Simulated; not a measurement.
# Molecular dynamics of Cd34Se25S9 with crystalline order left by the classical run (68 atoms), part 2 of 2

Wanted: a short trajectory of Cd34Se25S9 with crystalline order left by the classical run (68 atoms) with its pair distributions.

Kohn-Sham DFT, PBE, PAW (set soft_2, large core), plane waves.

The cell: 34 Cd, 25 Se and 9 S. The quench rate of 50 K/ps is orders of magnitude faster than experiment. The starting topology of bonds comes from the classical model. The Brillouin zone is sampled at Γ only, in a cell whose shortest periodic width is 12 Å.

So far. Step 2 (Dynamics started at 900 K): Over the second half of 94 fs the temperature averages 676 K, rising from about 556 to 756 K (means over the first and last quarter of that half). The conserved energy stays within 0.058 meV/atom, peak to peak. From first frame to last Cd has the largest mean square displacement, 0.10 Å² at the end; the farthest move is 0.56 Å. The mean temperature of 676 K lies well off the 900 K of the input, so the thermostat hasn't yet brought the run to equilibrium.

### Step 3. Distances and neighbours late in the run

The g(r) is a mean over the second half; what follows it is taken at the last frame.

Density 5.38 g/cm³, 27.60 Å³ an atom.

Mean of 13 frames. g(r), total and by pair (bins of 0.2 Å):

| r (Å) | total | Cd-Cd | Cd-Se | Cd-S | Se-Se | Se-S | S-S |
| --- | --- | --- | --- | --- | --- | --- | --- |
| 2.10 | 0.03 | 0.00 | 0.00 | 0.20 | 0.00 | 0.00 | 0.00 |
| 2.30 | 0.14 | 0.00 | 0.07 | 0.89 | 0.00 | 0.00 | 0.00 |
| 2.50 | 2.62 | 0.00 | 4.62 | 6.92 | 0.00 | 0.00 | 0.00 |
| 2.70 | 2.77 | 0.00 | 6.24 | 3.62 | 0.00 | 0.00 | 0.00 |
| 2.90 | 0.50 | 0.00 | 1.30 | 0.09 | 0.00 | 0.00 | 0.32 |
| 3.10 | 0.07 | 0.14 | 0.00 | 0.00 | 0.00 | 0.11 | 1.17 |
| 3.30 | 0.09 | 0.18 | 0.00 | 0.00 | 0.00 | 0.21 | 1.67 |
| 3.50 | 0.18 | 0.32 | 0.04 | 0.00 | 0.26 | 0.41 | 0.36 |
| 3.70 | 0.27 | 0.39 | 0.03 | 0.14 | 0.64 | 0.59 | 0.00 |
| 3.90 | 0.98 | 2.17 | 0.00 | 0.05 | 1.25 | 2.16 | 3.05 |
| 4.10 | 1.93 | 3.44 | 0.15 | 0.69 | 3.35 | 3.79 | 5.94 |
| 4.30 | 2.26 | 4.44 | 0.34 | 0.20 | 4.36 | 3.15 | 5.72 |
| 4.50 | 1.55 | 1.79 | 1.07 | 0.86 | 3.17 | 1.35 | 2.05 |
| 4.70 | 1.50 | 0.81 | 2.13 | 2.33 | 1.34 | 0.33 | 0.13 |
| 4.90 | 1.39 | 0.27 | 2.59 | 2.37 | 0.35 | 0.02 | 0.00 |
| 5.10 | 1.17 | 0.27 | 2.13 | 2.22 | 0.00 | 0.19 | 0.44 |
| 5.30 | 0.69 | 0.13 | 1.27 | 1.05 | 0.11 | 0.37 | 0.20 |
| 5.50 | 0.47 | 0.61 | 0.43 | 0.47 | 0.26 | 0.65 | 0.19 |
| 5.70 | 0.38 | 0.31 | 0.25 | 0.32 | 0.28 | 1.26 | 0.48 |
| 5.90 | 0.54 | 0.72 | 0.35 | 0.24 | 0.42 | 1.40 | 0.48 |
| 6.10 | 0.66 | 0.96 | 0.46 | 0.52 | 0.99 | 0.47 | 0.27 |

Bonds by pair of elements; cutoffs follow the first minimum of g(r), held within bounds set by covalent radii, and pairs that aren't listed don't count as bonded:

| pair A-B | cutoff (Å) | bonds | mean length (Å) | spread (Å) | shortest (Å) | B about A | A about B |
| --- | --- | --- | --- | --- | --- | --- | --- |
| Cd-Se | 3.23 | 97 | 2.66 | 0.11 | 2.38 | 2.85 | 3.88 |
| Cd-S | 3.18 | 31 | 2.56 | 0.123 | 2.25 | 0.912 | 3.44 |

How many atoms have how many bonded neighbours:

| element | mean | 2 | 3 | 4 | 5 |
| --- | --- | --- | --- | --- | --- |
| Cd | 3.77 | 0 | 8 | 26 | 0 |
| S | 3.44 | 1 | 3 | 5 | 0 |
| Se | 3.88 | 0 | 4 | 20 | 1 |

Bond angles, per cent of each kind in bins of 5°:

| angle (°) | Cd-Se-Cd | Se-Cd-Se | S-Cd-Se | Cd-S-Cd | S-Cd-S |
| --- | --- | --- | --- | --- | --- |
| 70–75 | 0.7 | 0.0 | 0.0 | 0.0 | 0.0 |
| 75–80 | 0.7 | 0.0 | 0.0 | 2.5 | 0.0 |
| 80–85 | 0.7 | 0.0 | 0.0 | 0.0 | 0.0 |
| 85–90 | 1.4 | 3.6 | 0.0 | 0.0 | 0.0 |
| 90–95 | 7.0 | 3.6 | 5.5 | 2.5 | 0.0 |
| 95–100 | 14.1 | 11.8 | 12.7 | 2.5 | 20.0 |
| 100–105 | 15.5 | 11.8 | 23.6 | 32.5 | 13.3 |
| 105–110 | 19.7 | 20.0 | 12.7 | 20.0 | 20.0 |
| 110–115 | 16.9 | 21.8 | 20.0 | 17.5 | 20.0 |
| 115–120 | 10.6 | 14.5 | 10.9 | 12.5 | 20.0 |
| 120–125 | 4.9 | 4.5 | 9.1 | 7.5 | 6.7 |
| 125–130 | 2.1 | 4.5 | 1.8 | 2.5 | 0.0 |
| 130–135 | 2.8 | 2.7 | 3.6 | 0.0 | 0.0 |
| 135–140 | 0.0 | 0.9 | 0.0 | 0.0 | 0.0 |
| 140–145 | 0.7 | 0.0 | 0.0 | 0.0 | 0.0 |
| 145–150 | 1.4 | 0.0 | 0.0 | 0.0 | 0.0 |
| 150–155 | 0.7 | 0.0 | 0.0 | 0.0 | 0.0 |

Bond angles (no mean is given where the spread exceeds 20°):

| angle | count | mean (°) | spread (°) |
| --- | --- | --- | --- |
| Cd-Se-Cd | 142 | 108 | 12.2 |
| Se-Cd-Se | 110 | 110 | 10.2 |
| S-Cd-Se | 55 | 109 | 9.5 |
| Cd-S-Cd | 40 | 108 | 9 |
| S-Cd-S | 15 | 109 | 7.5 |

Bond length by coordination (bonds to H left out):

| element | coordination | atoms | mean bond length (Å) |
| --- | --- | --- | --- |
| Cd | 3 | 8 | 2.57 |
| Cd | 4 | 26 | 2.65 |
| S | 2 | 1 | 2.65 |
| S | 3 | 3 | 2.48 |
| S | 4 | 5 | 2.58 |
| Se | 3 | 4 | 2.60 |
| Se | 4 | 20 | 2.66 |
| Se | 5 | 1 | 2.76 |

Rings of the network by King's shortest-path rule, up to 12 atoms, one path for each pair of neighbours; H, halogens, alkali and alkaline-earth atoms are left out, and the last column divides by all other atoms, bonded or not:

| ring size (atoms) | rings | per network atom |
| --- | --- | --- |
| 6 | 96 | 1.41 |
| 8 | 5 | 0.074 |
| 10 | 2 | 0.029 |

For some of the pairs, g(r) has its first main peak near 4.3 Å (Cd-Cd), 2.6 Å (Cd-Se), 2.5 Å (Cd-S), 4.3 Å (Se-Se) and 4.2 Å (Se-S). Counting bonds as in the table, 76 % of Cd atoms have 4, 56 % of S atoms have 4 and 80 % of Se atoms have 4 bonded neighbours. The Cd-Se-Cd angle averages 108° with a spread of 12°. Rings of 6 atoms are the most common (93 % of those counted); sizes run from 6 to 10.

### Step 4. Single point at the last frame

The last frame is solved once more, with the analyses that the dynamics left out.

The input, input.yaml:

```yaml
crystal:
  lattice:
    - [12.3356, 0.0, 0.0]
    - [0.0, 12.3356, 0.0]
    - [0.0, 0.0, 12.3356]
  atoms:
    - { symbol: Cd, position: [0.98771, 0.09983, 0.0406] }
    - { symbol: Cd, position: [0.80406, 0.63506, 0.26252] }
    - { symbol: Cd, position: [0.48074, 0.92673, 0.25426] }
    - { symbol: Cd, position: [0.47515, 0.6222, 0.26675] }
    [... 58 atom lines left out ...]
    - { symbol: S, position: [0.32179, 0.58502, 0.89202] }
    - { symbol: S, position: [0.57097, 0.11986, 0.56432] }
    - { symbol: S, position: [0.30254, 0.26705, 0.4226] }
    - { symbol: S, position: [0.49485, 0.12127, 0.1613] }
    - { symbol: S, position: [0.62783, 0.95777, 0.39623] }
    - { symbol: S, position: [0.47742, 0.77141, 0.13348] }
kpoints:
  mp_grid: { grid: [1, 1, 1] }
hamiltonian:
  xc: pbe
  pseudopotentials: { kind: paw, core: large }
scf:
  occupations: { method: fermi_dirac, width: 0.025 }
output:
  forces: true
  stress: true
  populations: true
  dos:
    method: { smearing: { sigma: 0.08 } }
    de: 0.1
    projected: { site_lists: { Cd: [Cd], S: [S], Se: [Se] } }
  eigenvalues: true
  write_density: true
  write_potential: true
  volumetric_format: npy
```

Launch:

```
$ dft run input.yaml --threads 4 --pin off --max-ram 8192MiB --backend cpu --events-out ev --progress --plain --runs-dir out
```

Numbers of over 12 decimals in the logs are rounded to 6 here.

Log:

```text
[...]
Crystal: 68 atoms, lattice volume = 1877.072 Å³
Basis set: ecut = 420 eV, 36449 PW (Γ), exchange–correlation on 180×180×180 points (8 copies of the dense FFT grid, shifted against one another)
Bands: 531, of which v1, the nominal top of the filled ones, is band 442 counted from 1 (441 counted from 0)
Symmetry: 1 space group operations
[...]
k-points: 1
[...]
SCF iter   1: F=—  HF=-353255.837943 eV  |F-HF|=—  |Δ(HF+E_count)|=         —  Δρ=2.76e-2  dr2=2.05e1  ethr=3.10e-3  ⟨swp⟩=8.0  Hψ=2130  notcnv=0  defer=41
[...]
SCF iter  16: F=-353251.950647 eV  HF=-353251.950647 eV  |F-HF|=2.96e-8  |Δ(HF+E_count)|=   1.85e-8  Δρ=8.05e-7  dr2=3.66e-8  ethr=1.13e-11  ⟨swp⟩=20.0  Hψ=4831  notcnv=0
SCF 1 converged in 16 iterations: F = -353251.950647 eV  dr2 = 3.66e-8
[...]
SCF converged after 16 iterations
Free energy (F): -353251.950647 eV
[...]
Internal energy: -353251.903245 eV  (E = F + TS)
E sigma→0 (E₀):  -353251.926946 eV
Entropy (-TS):   -0.047402 eV (-0.697 meV/atom)
Fermi energy:    6.717971 eV
[...]
--- Forces (eV/Å), atoms counted from 1 ---
  atom   1  Cd     0.10331095     0.03910542    -0.64155589
  atom   2  Cd    -0.02335554    -0.53027714     0.81383418
  atom   3  Cd     0.01439837     0.70478880     0.24430718
  atom   4  Cd    -0.20096150    -0.62615098     0.03350001
  atom   5  Cd    -0.43821248     0.66229199    -0.40137719
  atom   6  Cd     0.01506463    -0.85987839    -1.18194885
  atom   7  Cd    -0.12855834     0.11043890     0.00093181
  atom   8  Cd     0.32434119    -0.27734083    -0.22473084
  atom   9  Cd    -0.12598160     0.34193166     0.08695323
  atom  10  Cd    -0.53731973     0.44548189     0.64314535
  atom  11  Cd     0.73910237     0.99821894    -0.05872870
  atom  12  Cd     0.08594295     0.32463163    -0.02645337
  atom  13  Cd     0.08553559     0.13188048    -0.14531857
  atom  14  Cd     0.86561453    -0.19296562     0.49724181
[...]
atom  67  S      0.15783021    -0.06700449    -0.09218488
  atom  68  S      0.46859997     0.16274515    -0.02905621
  max |Σ_I F_I| component: 4.39e-5 eV/Å
--- Stress (GPa, compression-positive) ---
        3.041786       0.067778       0.412606
        0.067778       3.336569      -0.018407
        0.412606      -0.018407       2.078221
  P = ⅓ Tr σ = 2.8189 GPa (28.189 kbar)
--- Band table (eV) ---
[...]
--- Löwdin populations: 68 sites ---
  site symbol       q [e]
     0     Cd     18.7621
     1     Cd     18.7816
     2     Cd     18.7692
[...]
67      S      6.9752
  spilling = 0.007849 (of n_electrons = 884.000000)
```

It took 45 s on 4 threads of Arm Neoverse V2, shared host; peak memory 2.8 GiB.

The run gave:

- free energy: -353251.9506 eV
- free energy per atom: -5194.8816 eV/atom
- SCF cycles: 16
- pressure: 2.819 GPa
- r.m.s. force component: 0.5556 eV/Å
- longest force: 2.713 eV/Å
- Fermi energy: 6.718 eV
- levels partly filled by over 2 per cent: 2
- spilling of the projection: 0.007849

Neighbours are counted within 3.23 Å (Cd-Se), 3.18 Å (Cd-S), the cutoffs taken from the dynamics.

Length of the force by element and coordination:

| element | coordination | atoms | mean length of the force (eV/Å) | spread | least | most |
| --- | --- | --- | --- | --- | --- | --- |
| Cd | all | 34 | 0.803 | 0.511 | 0.170 | 2.31 |
| Cd | 3 | 8 | 1.10 | 0.674 | 0.228 | 2.31 |
| Cd | 4 | 26 | 0.713 | 0.408 | 0.170 | 2.10 |
| S | all | 9 | 1.13 | 0.734 | 0.195 | 2.71 |
| S | 2 | 1 | 1.46 | 0 | 1.46 | 1.46 |
| S | 3 | 3 | 0.530 | 0.289 | 0.195 | 0.9 |
| S | 4 | 5 | 1.42 | 0.775 | 0.632 | 2.71 |
| Se | all | 25 | 0.739 | 0.301 | 0.266 | 1.57 |
| Se | 3 | 4 | 0.841 | 0.159 | 0.687 | 1.11 |
| Se | 4 | 20 | 0.714 | 0.324 | 0.266 | 1.57 |
| Se | 5 | 1 | 0.846 | 0 | 0.846 | 0.846 |

States in the cell by windows of 1 eV, zero at the Fermi level; the larger projections on atomic orbitals stand beside the total:

| from (eV) | to (eV) | total | Cd d | Se p | Cd s | S p |
| --- | --- | --- | --- | --- | --- | --- |
| -10 | -9 | 0.1 | 0.1 | 0.0 | 0.0 | 0.0 |
| -9 | -8 | 148.3 | 141.8 | 4.0 | 0.4 | 1.4 |
| -8 | -7 | 191.5 | 183.9 | 2.3 | 0.9 | 0.9 |
| -7 | -5 | 0.0 | 0.0 | 0.0 | 0.0 | 0.0 |
| -5 | -4 | 29.8 | 1.2 | 13.8 | 9.2 | 4.5 |
| -4 | -3 | 34.5 | 1.4 | 16.9 | 8.2 | 5.9 |
| -3 | -2 | 46.3 | 1.9 | 28.9 | 2.1 | 10.9 |
| -2 | -1 | 55.7 | 2.4 | 36.6 | 0.8 | 13.5 |
| -1 | 0 | 38.5 | 1.5 | 24.8 | 1.5 | 8.7 |
| 0 | 1 | 3.2 | 0.1 | 0.9 | 0.7 | 0.8 |
| 1 | 2 | 7.9 | 0.1 | 1.4 | 3.3 | 0.8 |
| 2 | 3 | 25.4 | 0.1 | 5.0 | 11.6 | 1.4 |
| 3 | 4 | 36.5 | 0.1 | 5.5 | 11.6 | 1.8 |
| 4 | 5 | 32.9 | 0.1 | 2.8 | 4.8 | 0.9 |

The curve was stored every 0.100 eV, coarse against its broadening of 0.08 eV, so these counts are rough.

Between -26 and -10 eV lie 68 more states.

The stored curve holds about 613 of the 884 electrons; the rest, give or take the few that broadening carries across the Fermi level, lie in deeper levels below its range.

The levels nearest the highest filled one (over half full), pooled over k-points and spins:

| level less the highest filled one (eV) | occupation |
| --- | --- |
| -0.321 | 2 |
| -0.268 | 2 |
| -0.185 | 2 |
| -0.113 | 2.00 |
| -0.0667 | 1.98 |
| 0 | 1.70 |
| 0.0842 | 0.327 |
| 0.462 | 0 |
| 1.17 | 0 |
| 1.58 | 0 |
| 1.78 | 0 |
| 1.94 | 0 |

Valence density in the ac plane at fractional y = 0.112, with atoms of Cd and Se and S within 0.2 Å of it. It is the smooth field of the valence electrons, not physical close to the nuclei.

Values in e/Å³, 13 rows by 16 columns, each cell a mean:
```
 1  0  0  0  0  1  0  0  0  1  4  1  0  0  0  1
 0  0  0  0  1  1  0  0  0  0  0  0  0  0  0  0
 0  0  0  0  1  1  0  0  0  0  0  0  0  0  0  0
 0  0  0  0  0  0  0  0  0  0  0  0  0  0  0  0
 0  0  0  0  0  0  0  0  0  1  0  0  1  1  0  0
 3  0  0  0  0  9  7  0  1  1  1  0  0  1  1  6
 2  0  0  0  0  4  3  0  0  1  0  0  0  0  0  4
 0  0  0  0  0  0  0  0  0  0  0  0  0  0  0  0
 0  0  0  0  0  0  0  0  0  0  0  0  0  0  0  0
 0  0  0  0  0  0  0  0  0  0  0  0  0  0  0  0
 0  0  1  1  0  0  0  1  1  0  0  0  1  1  0  0
 2  1  1  1  0  1  0  1  1  0  1  0  1  1  1  2
 8  0  0  0  2  6  1  0  0  2 15  4  0  0  1 11
```
Columns run along a (12.3 Å), rows up along c (12.3 Å). Atoms in or near the plane, at fractional coordinates: Cd at (0.99, 0.04), Cd at (0.36, 0.54), Cd at (0.65, 0.02), Se at (0.82, 0.16), Se at (0.31, 0.82), Se at (0.17, 0.15), Se at (0.81, 0.64), S at (0.57, 0.56), S at (0.49, 0.16).

Electrostatic potential energy in the ac plane at fractional y = 0.112, with atoms of Cd and Se and S within 0.2 Å of it. With pseudopotentials it is smooth inside the atoms' cores, unlike the true potential.

Ten even steps from '0' (-52 eV) to '9' (12 eV), each cell a mean:
```
67899999987678999999865557999999876
99999999998889999999988789999999999
99999999975578999999999999999999999
99999999710017999999999999999999999
99999998600006999999999999999999999
99999999853358999999999999999999999
99999999998899999999999999987899999
99999999999999999999999999510169999
99999999999888899987789998300038999
68999999998655689853347999621268866
56899999986544568843436999988898654
56899999997544579975468999999998654
78999999999877789999999999999999876
99999999999999999999999999999999999
99999999999999999999999999999999999
99999999999999999999999999999999999
99999999999999999999999999999999999
99999999999999999999999999999999999
99998667999999986568999999864479999
99972001699999963435899999600017999
89971000589999963435899999600017988
56886325887778987678987788864478765
45789889875556899999865457899998654
45799999975556899999754346899998654
```
Columns run along a (12.3 Å; values clipped at the 3rd and 97th percentile), rows up along c (12.3 Å). Atoms in or near the plane, at fractional coordinates: Cd at (0.99, 0.04), Cd at (0.36, 0.54), Cd at (0.65, 0.02), Se at (0.82, 0.16), Se at (0.31, 0.82), Se at (0.17, 0.15), Se at (0.81, 0.64), S at (0.57, 0.56), S at (0.49, 0.16).

The surroundings of Cd9, picked at random, nearest first, numbered as they follow in the input and with coordinates relative to it.

| atom | x | y | z | distance (Å) | bonds | Fx | Fy | Fz (eV/Å) |
| --- | --- | --- | --- | --- | --- | --- | --- | --- |
| Cd9 | 0.00 | 0.00 | 0.00 | 0.00 | 4 | -0.13 | 0.34 | 0.09 |
| S65 | 1.84 | 0.02 | 1.68 | 2.49 | 4 | 0.88 | -0.03 | 0.35 |
| Se43 | 0.17 | -1.98 | -1.68 | 2.60 | 4 | -0.21 | -0.12 | 0.28 |
| S61 | -2.06 | 0.18 | 1.63 | 2.63 | 4 | 0.39 | 1.84 | -1.96 |
| Se46 | -0.09 | 2.24 | -1.42 | 2.65 | 4 | -0.30 | -0.43 | -0.23 |
| Cd10 | -3.95 | -0.08 | -0.01 | 3.95 | 4 | -0.54 | 0.45 | 0.64 |
| Cd24 | 3.97 | 0.10 | 0.09 | 3.97 | 4 | -0.69 | 0.42 | -0.34 |
| Cd14 | 2.16 | -1.40 | -3.14 | 4.06 | 3 | 0.87 | -0.19 | 0.50 |
| Cd26 | -2.16 | -1.54 | 3.08 | 4.06 | 3 | -0.07 | -1.91 | 1.29 |
| Cd16 | 0.17 | -4.10 | 0.11 | 4.10 | 4 | -1.66 | -0.09 | -1.29 |
| Cd1 | -2.04 | -2.05 | -3.04 | 4.19 | 4 | 0.10 | 0.04 | -0.64 |
| Cd23 | -2.40 | 1.78 | -2.95 | 4.19 | 4 | 0.82 | -0.09 | 0.06 |
| Cd7 | -1.97 | 2.25 | 3.05 | 4.27 | 4 | -0.13 | 0.11 | 0.00 |

The column of bonds counts only the pairs Cd-Se within 3.23 Å, Cd-S within 3.18 Å; other neighbours, such as metal atoms beside each other in a compound, aren't counted, and periodic images can show an atom twice.

### Step 5. What came out

```
mean temperature, second half                                : 675.9 K
temperature swing, second half                               : 83.83 K
slope of the conserved energy against time, by least squares : 0.0788 meV/atom/ps
free energy per atom                                         : -5194.8816 eV/atom
pressure                                                     : 2.819 GPa
r.m.s. force component                                       : 0.5556 eV/Å
wall time of the 2 DFT runs                                  : 13 min
```

What this shows: Over the second half of 94 fs the temperature averages 676 K, rising from about 556 to 756 K (means over the first and last quarter of that half). The conserved energy stays within 0.058 meV/atom, peak to peak. The mean temperature of 676 K lies well off the 900 K of the input, so the thermostat hasn't yet brought the run to equilibrium. The run spans 0.09 ps, too short for its means to be equilibrium values. Counting bonds as in the table, 76 % of Cd atoms have 4, 56 % of S atoms have 4 and 80 % of Se atoms have 4 bonded neighbours. 2 levels are partly filled by over 2 % (at Γ alone), and the list of levels jumps by 0.71 eV between +0.46 and +1.17 eV: the Fermi level sits among few, sparse states, as at a band edge, among defect levels or in a metal whose levels bunch into shells on a coarse mesh.

Caveats: The network of bonds at the start is that of the classical potential that made the cell; DFT moved the atoms only locally, and no bond changed. The pressure of 2.8 GPa is that of one thermal frame at a volume set beforehand, without the kinetic term.

[Logs are printed without paths, hosts, clocks, repeated set-up lines and the standing remarks that a program may print on its own settings, such as how far it seeks lower states.]

[Hosts, paths, dates, database ids (printed as entryN), source tags and the programs' standing remarks are cut or masked in the printed files.]
